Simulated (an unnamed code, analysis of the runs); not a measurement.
## linear Li chain: one bond drawn out

Wanted: the passage from contact to tunnelling in a linear Li chain.

Calculated with the unnamed code; DFT PBE, plane waves, PAW; relaxation of a chain's period, in the first sound run; inputs show where later runs differ.

### 1. The starting structure

The cell holds 1 atom: 1 Li. Cell: a = 7.500 Å, b = 7.500 Å, c = 2.381 Å, α = 90.0°, β = 90.0°, γ = 90.0°. Vacuum lies along a and b. The structure's axis is c.

Coordinates:

```cif
data_structure
_symmetry_space_group_name_H-M 'P 1'
_symmetry_Int_Tables_number 1
_cell_length_a 7.5000
_cell_length_b 7.5000
_cell_length_c 2.3808
_cell_angle_alpha 90.000
_cell_angle_beta 90.000
_cell_angle_gamma 90.000
_cell_volume 133.92
loop_
_atom_site_label
_atom_site_type_symbol
_atom_site_fract_x
_atom_site_fract_y
_atom_site_fract_z
_atom_site_occupancy
Li1 Li 0.50000 0.50000 0.00000 1
```

### 2. The relaxed wire

Band widths follow the bond lengths, so the chain is relaxed first. The atoms and the third cell vector are free; the box across stays fixed as vacuum. Moments are seeded so that a magnetic state can form if it lies lower. A Fermi-Dirac smearing is set since the result may be a metal. The pressure printed is a third of the stress's trace over the whole box, vacuum included; only the stress along the axis is relaxed.

input.yaml reads:

```yaml
crystal:
  lattice:
    - [7.5, 0.0, 0.0]
    - [0.0, 7.5, 0.0]
    - [0.0, 0.0, 2.3808]
  atoms:
    - { symbol: Li, position: [0.5, 0.5, 0.0], spin: 0.5 }
magnetization:
  spin_polarized: true
kpoints:
  mp_grid: { grid: [1, 1, 34] }
scf:
  occupations: { method: fermi_dirac, width: 0.05 }
hamiltonian:
  xc: pbe
relax:
  cell: { fix: [a, b, alpha, beta, gamma] }
  max_steps: 60
```

Launch:

```sh
$ dft run input.yaml --threads 4 --pin off --max-ram 8192MiB --backend cpu --events-out ev --progress --plain --runs-dir out
```

Then come: bands of the perfect wire; the open system, stretch of the bond -0.2 Å, k-mesh 1×1×4; the open system, stretch of the bond 0.3 Å, k-mesh 1×1×4; conductance and thermopower from T(E); transmission between the leads, stretch of the bond 0.7 Å, k-mesh 1×1×4; the open system, stretch of the bond 1.2 Å, k-mesh 1×1×3; transmission between the leads, stretch of the bond 1.8 Å, k-mesh 1×1×3; transmission between the leads, stretch of the bond 2.5 Å, k-mesh 1×1×3; transmission between the leads, stretch of the bond 3.3 Å, k-mesh 1×1×3; the open system, stretch of the bond 4.2 Å, k-mesh 1×1×3; comparing the runs; the trend; A varied input. Settings of the main run: stretch of the bond -0.2 Å, cutoff 420 eV, 1×1×4 k-mesh, Fermi-Dirac occupations, smearing width 0.05 eV, PAW set soft 2.

Before running: what should come out for the conductance, bond stretched by -0.2 Å; conductance, bond stretched by 4.2 Å; and mean slope of −ln G over the 4 widest gaps?

The conductance falls from 0.997 G₀ to 0.0375 G₀ as the bond goes from -0.2 to 4.2 Å of stretch. The fit over the 4 widest gaps begins near contact or bends, so its slope of 1.18 per Å is a mean and no vacuum decay constant. The other bonds were kept at the relaxed length, so the jump to contact of a real chain is absent.

| Item | Value |
| --- | --- |
| conductance, bond stretched by -0.2 Å | 0.997 G₀ |
| conductance, bond stretched by 0.3 Å | 0.991 G₀ |
| conductance, bond stretched by 0.7 Å | 0.944 G₀ |
| conductance, bond stretched by 1.2 Å | 0.829 G₀ |
| conductance, bond stretched by 1.8 Å | 0.622 G₀ |
| conductance, bond stretched by 2.5 Å | 0.355 G₀ |
| conductance, bond stretched by 3.3 Å | 0.136 G₀ |
| conductance, bond stretched by 4.2 Å | 0.0375 G₀ |
| mean slope of −ln G over the 4 widest gaps | 1.18 per Å, one decade in 1.95 Å |

Transport is coherent and elastic here: the atoms are frozen, so scattering by vibrations plays no part. A cell with an odd number of electrons ran without spin; a level of the scatterer near the Fermi level could split if spin were allowed. The lead's cell of one atom keeps the chain straight and evenly spaced; a zigzag or dimerised form may lie lower.

Measured cost of this study's runs, whether or not they are used above (unnamed code, Li), all on 4 threads of AMD EPYC 9R14 (Zen 4), shared host:

| run | level | atoms | k-mesh | cutoff | runs | wall time |
| --- | --- | --- | --- | --- | --- | --- |
| cell relaxation | PBE, spin-polarised | 1 | 1×1×34 | 420 eV | 1 | 11 s |
| SCF and transmission | PBE | 1 | 1×1×27 | 420 eV | 1 | 3.3 s |
| SCF, transmission and DOS | PBE | 13 | 1×1×4 | 420 eV | 3 | 13 to 15 s each |
| SCF, transmission and DOS | PBE | 13 | 1×1×3 | 420 eV | 5 | 15 to 19 s each |
| SCF, transmission and DOS (altered settings) | PBE+D3(BJ) | 13 | 1×1×3 | 499.3 eV | 1 | 19 s |

[Logs are printed without paths, hosts, clocks, repeated set-up lines and the standing remarks that a program may print on its own settings, such as how far it seeks lower states.]

[Hosts, paths, dates, database ids (printed as entryN), source tags and the programs' standing remarks are cut or masked in the printed files.]
